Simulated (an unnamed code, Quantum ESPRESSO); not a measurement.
# vacuum gap of 4.5 Å between two Al(100) faces: convergence of pwcond's basis, part 2 of 4

Wanted: accuracy against time for the layer-matching basis. The junction: vacuum gap of 4.5 Å between two Al(100) faces.

Quantum ESPRESSO 7.5; plane-wave DFT, PBE, GBRV ultrasoft pseudopotentials; cross-check by the unnamed code with PAW datasets.

So far. Step 2 (Self-consistent run): The run needed 20 iterations to bring the estimated error under 1e-07 Ry; the largest force on any atom, held or free, is 0.15 eV/Å.

### Step 3. The same in the unnamed code

A second code with its own PAW datasets, on the same atoms.

Level of this step: plane-wave DFT, PBE, unnamed-code PAW (unnamed code).

File input.yaml:

```yaml
crystal:
  lattice:
    - [2.856711396, 0.0, 0.0]
    - [0.0, 2.856711396, 0.0]
    - [0.0, 0.0, 26.72]
  atoms:
    - { symbol: Al, position: [0.0, 0.0, 0.0] }
    - { symbol: Al, position: [0.5, 0.5, 0.0755988024] }
    - { symbol: Al, position: [0.0, 0.0, 0.1511976048] }
    - { symbol: Al, position: [0.5, 0.5, 0.2267964072] }
    - { symbol: Al, position: [0.0, 0.0, 0.3023952096] }
    - { symbol: Al, position: [0.5, 0.5, 0.377994012] }
    - { symbol: Al, position: [0.0, 0.0, 0.5464071856] }
    - { symbol: Al, position: [0.5, 0.5, 0.622005988] }
    - { symbol: Al, position: [0.0, 0.0, 0.6976047904] }
    - { symbol: Al, position: [0.5, 0.5, 0.7732035928] }
    - { symbol: Al, position: [0.0, 0.0, 0.8488023952] }
    - { symbol: Al, position: [0.5, 0.5, 0.9244011976] }
kpoints:
  mp_grid: { grid: [8, 8, 1] }
hamiltonian:
  xc: pbe
scf:
  occupations: { method: fermi_dirac, width: 0.1 }
  convergence: { dr2_threshold: 1.0e-08 }
output:
  transmission: { leads: [[0, 2]], e_range: [-0.4, 0.4], de: 0.4, kmesh: [6, 6] }
  write_potential: true
  write_density: true
  volumetric_format: npy
  elf: true
```

Command:

```
$ dft run input.yaml --threads 4 --pin off --max-ram 8192MiB --backend cpu --events-out ev --progress --plain --runs-dir out
```

Numbers of over 12 decimals in the logs are rounded to 6 here.

The program printed:

```text
Engine: dft, aarch64-unknown-linux-gnu
Pseudopotentials: kind: paw
Pseudopotential: Al, paw, valence charge 3, recommended cutoff 420 eV (normal), Al.paw
Functional definition: PBE
  parameter kappa = 0.804
  parameter beta = 0.066725
  exchange = pbe_x(kappa = kappa, mu = beta*pi^2/3)
  correlation = pbe_c(beta = beta)
Crystal: 12 atoms, lattice volume = 218.057 Å³
Basis set: ecut = 420 eV, 4269 PW (Γ)
Bands: 30, of which v1, the nominal top of the filled ones, is band 18 counted from 1 (17 counted from 0)
Symmetry: 16 space group operations
Space group: P4/nmm (ITA 129), of the structure as read, at distance tolerance 6.0e-5 Å
k-points: 15 of 64
Non-local potential: Al, projectors of the file, l = 0: 2, l = 1: 2, l = 2: 1
PAW form: soft (Blöchl's): semilocal exchange-correlation on the pseudo side does not see the compensation charge
PAW one-centre angular grid: Al, 110 points (default); XC on 64 Gauss nodes
Initial density: superposition of atomic densities (neutral atoms: chi_scale 0, normalization atom), corrected by the library's trained network
Initial wavefunctions: pseudopotential atomic-orbital guess
Functional: x = pbe(κ = 0.804, μ = 0.219515), c = pbe(β = 0.066725)
SCF iter   1: F=—  HF=-6449.155731 eV  |F-HF|=—  |Δ(HF+E_count)|=         —  Δρ=2.25e-3  dr2=4.72e-1  ethr=1.77e-3  ⟨swp⟩=7.7  Hψ=2556  notcnv=0  defer=2
preconditioner: auto → Kerker (q_TF=auto, 2.021 Å⁻¹)  [metal: Δε(μ)=0.042 eV  Ē_g=6.831 eV  σ=0.100 eV  W_gap=0.10  n_scr=16 (ndim 8)  ℏωp=15.1 eV  f_vac=0.000  D(μ)=5.07/eV (n_scr^D=16)]
SCF iter   2: F=—  HF=-6449.146039 eV  |F-HF|=—  |Δ(HF+E_count)|=   9.69e-3  Δρ=1.21e-3  dr2=1.04e-1  ethr=1.31e-3  ⟨swp⟩=1.1  Hψ=571  notcnv=0  defer=1
SCF iter   3: F=—  HF=-6449.142469 eV  |F-HF|=—  |Δ(HF+E_count)|=   3.57e-3  Δρ=2.00e-4  dr2=7.48e-4  ethr=2.90e-4  ⟨swp⟩=1.0  Hψ=428  notcnv=0  defer=1
SCF iter   4: F=—  HF=-6449.142546 eV  |F-HF|=—  |Δ(HF+E_count)|=   7.75e-5  Δρ=6.67e-5  dr2=1.53e-4  ethr=2.08e-6  ⟨swp⟩=2.3  Hψ=707  notcnv=0  defer=1
SCF iter   5: F=—  HF=-6449.142540 eV  |F-HF|=—  |Δ(HF+E_count)|=   6.18e-6  Δρ=2.73e-5  dr2=2.81e-5  ethr=4.24e-7  ⟨swp⟩=1.1  Hψ=452  notcnv=0  defer=1
SCF iter   6: F=—  HF=-6449.142540 eV  |F-HF|=—  |Δ(HF+E_count)|=   1.81e-7  Δρ=1.44e-5  dr2=9.46e-6  ethr=7.81e-8  ⟨swp⟩=1.1  Hψ=429  notcnv=0  defer=1
SCF iter   7: F=—  HF=-6449.142535 eV  |F-HF|=—  |Δ(HF+E_count)|=   4.88e-6  Δρ=3.38e-6  dr2=1.91e-7  ethr=2.63e-8  ⟨swp⟩=1.7  Hψ=486  notcnv=0  defer=3
SCF iter   8: F=-6449.142535 eV  HF=-6449.142535 eV  |F-HF|=1.63e-9  |Δ(HF+E_count)|=   7.59e-8  Δρ=8.46e-7  dr2=6.05e-9  ethr=2.78e-11  ⟨swp⟩=6.6  Hψ=1733  notcnv=0
SCF 1 converged in 8 iterations: F = -6449.142535 eV  dr2 = 6.05e-9
  greatest PAW one-centre occupation: 0.477 electrons in one spin orbital (limit 2), on the Al atom at site 6 (counted from 0), in its partial waves of l = 0
transmission: 33 of 330 steps passed
transmission: 69 of 330 steps passed
[...]
transmission: 330 of 330 steps passed
SCF converged after 8 iterations
Free energy (F): -6449.142535 eV
Harris-Foulkes:  -6449.142535 eV  (|F-HF|=1.63e-9)
Internal energy: -6448.971103 eV  (E = F + TS)
E sigma→0 (E₀):  -6449.056819 eV
Entropy (-TS):   -0.171433 eV (-14.286 meV/atom)
Fermi energy:    6.832021 eV
--- Per-component energies (eV) ---
  E_band       = 91.803812
  E_kinetic    = 268.524872
  E_local      = -433.942778  (includes V_loc(G=0)·N_el)
  E_nonlocal   = 124.547286
  E_hartree    = 260.133277
  E_xc         = -474.026916
  E_vxc        = -343.766373  (∫ρ·V_xc dr)
  E_paw        = -5607.900646  (= ΣΔE_a)
  E_vpaw       = -43.826612  (= ΣTr[D̂ρ^β])
  E_aug_tail   = -0.000027  (compensation charges beyond the density's cutoff)
  E_ewald      = -586.306173
  E_smearing   = -0.171433  (= −TS)
  E_closure    = 0.000000  (closes the sum)
  Σ components = -6449.142535   (vs F -6449.142535, Δ=0.00e0)
--- Band table (eV; the first three rows and the last of 15) ---
  k-point 0: bands = [... 14 lower, 7.3450, 9.4957, 10.0039, 12.1290, 12.3157, 12.4994, 12.4994, 12.6060, ... 8 higher]
  k-point 1: bands = [... 14 lower, 7.5972, 8.9752, 9.1580, 9.3243, 9.7442, 9.8478, 10.2428, 10.3198, ... 8 higher]
  k-point 2: bands = [... 14 lower, 5.7904, 6.0763, 6.4655, 6.9350, 7.5538, 7.5726, 8.2517, 8.4526, ... 8 higher]
  k-point 14: bands = [... 14 lower, 5.7702, 5.7702, 5.8758, 5.8758, 6.1610, 6.1610, 6.5588, 6.5588, ... 8 higher]
--- Transmission ---
  basis      : 69 plane waves across, 33 finite elements along
  points     : 10, standing for a mesh of 6 x 6
  energies   : 3 from -0.400000 to 0.400000 eV about the Fermi level, 0.400000 eV apart; the leads are filled to 0.000000 eV, and channels, transmission and decay are at 0.000000 eV
  crystal 0  : Al2, at the sites [0, 2], period 4.0400 Å, over 24.24 Å; its Hamiltonian steps by up to 35.5 meV: too much for a lead, lay more layers or, if its atoms are ordered, name the step of that order
    offset         : up to 0.0000 Å between an atom of the period and one for which it stands
    channels       : 1.583333e0 a spin
    conductance    : none, the energies end too early or step too widely for 300 K: set another output.transmission.e_range or a lower de, or, where they end at an eighth of basis.ecutwfc, a higher one
  junction   : crystal 0 to crystal 0, -0.31 to 22.37 Å
    transmission   : 6.640902e-2 a spin
    conductance    : none, the energies end too early or step too widely for 300 K: set another output.transmission.e_range or a lower de, or, where they end at an eighth of basis.ecutwfc, a higher one
```

Wall time 6.2 s (4 threads of Arm Neoverse V1, shared host); peak memory 0.51 GiB; 19 s of CPU time.

Read from the output:

| Quantity | Value |
| --- | --- |
| free energy | -6449.1425 eV |
| energy at zero smearing | -6449.0568 eV |
| smearing term TS | 0.1714 eV |
| Fermi energy | 6.832 eV |
| symmetry operations | 16 |
| transmission at the Fermi level, one spin | 0.06641 |
| lead channels at the Fermi level, one spin | 1.583 |
| step of the lead's Hamiltonian over a period | 35.5 meV |

Per spin; mean over the k mesh across the current. The transmission, zone mean by energy, zero at the Fermi level:

```tsv
energy (eV)	transmission, zone mean
-0.400	0.0429
0.000	0.0664
0.400	0.0898
```

Per spin; mean over the k mesh across the current. Open channels, zone mean against energy, zero at the Fermi level:

```tsv
energy (eV)	open channels, zone mean
-0.400	1.36
0.000	1.58
0.400	1.53
```

Valence density in the ca plane at fractional y = 0.000, with atoms of Al within 0.2 Å of it. It is the smooth field of the valence electrons, not physical close to the nuclei.

Values in e/Å³, 5 rows by 16 columns, each cell a mean:
```
0.15 0.16 0.15 0.15 0.14 0.08 0.03 0.03 0.13 0.11 0.18 0.14 0.18 0.11 0.18 0.13
0.18 0.18 0.21 0.21 0.18 0.13 0.03 0.02 0.12 0.21 0.19 0.18 0.20 0.21 0.19 0.18
0.19 0.19 0.20 0.20 0.20 0.15 0.04 0.02 0.10 0.20 0.19 0.20 0.19 0.21 0.19 0.20
0.17 0.17 0.20 0.20 0.17 0.11 0.03 0.02 0.13 0.19 0.19 0.16 0.20 0.19 0.19 0.16
0.14 0.15 0.13 0.13 0.14 0.07 0.02 0.03 0.12 0.09 0.17 0.13 0.17 0.09 0.17 0.13
```
Columns run along c (16.0 Å, from fractional 0.20 to 0.80 of the cell), rows up along a (2.9 Å). Atoms in or near the plane, at fractional coordinates: Al at (0.30, 0.00), Al at (0.55, 0.00), Al at (0.70, 0.00).

ELF in the ca plane at fractional y = 0.000, with atoms of Al within 0.2 Å of it. It is the smooth field of the valence electrons, not physical close to the nuclei.

Values, 5 rows by 16 columns, each cell a mean:
```
0.36 0.41 0.27 0.29 0.38 0.28 0.10 0.24 0.68 0.19 0.44 0.32 0.43 0.13 0.46 0.30
0.53 0.55 0.59 0.61 0.56 0.59 0.22 0.15 0.70 0.68 0.58 0.52 0.59 0.58 0.59 0.51
0.59 0.60 0.60 0.62 0.63 0.70 0.28 0.12 0.63 0.72 0.59 0.59 0.59 0.62 0.60 0.59
0.47 0.50 0.50 0.53 0.50 0.49 0.18 0.18 0.73 0.53 0.55 0.45 0.57 0.44 0.56 0.44
0.33 0.38 0.22 0.24 0.34 0.22 0.08 0.25 0.64 0.21 0.38 0.28 0.37 0.11 0.41 0.26
```
Columns run along c (16.0 Å, from fractional 0.20 to 0.80 of the cell), rows up along a (2.9 Å). Atoms in or near the plane, at fractional coordinates: Al at (0.30, 0.00), Al at (0.55, 0.00), Al at (0.70, 0.00).

(Part 2 of 4 ends here.)

[Logs are printed without paths, hosts, clocks, repeated set-up lines and the standing remarks that a program may print on its own settings, such as how far it seeks lower states.]

[Hosts, paths, dates, database ids (printed as entryN), source tags and the programs' standing remarks are cut or masked in the printed files.]

[Maps of the electrostatic potential energy from the unnamed code leave out the sawtooth potential of an applied field or a dipole correction, so their vacuum need not be flat; planar profiles and work functions include it.]
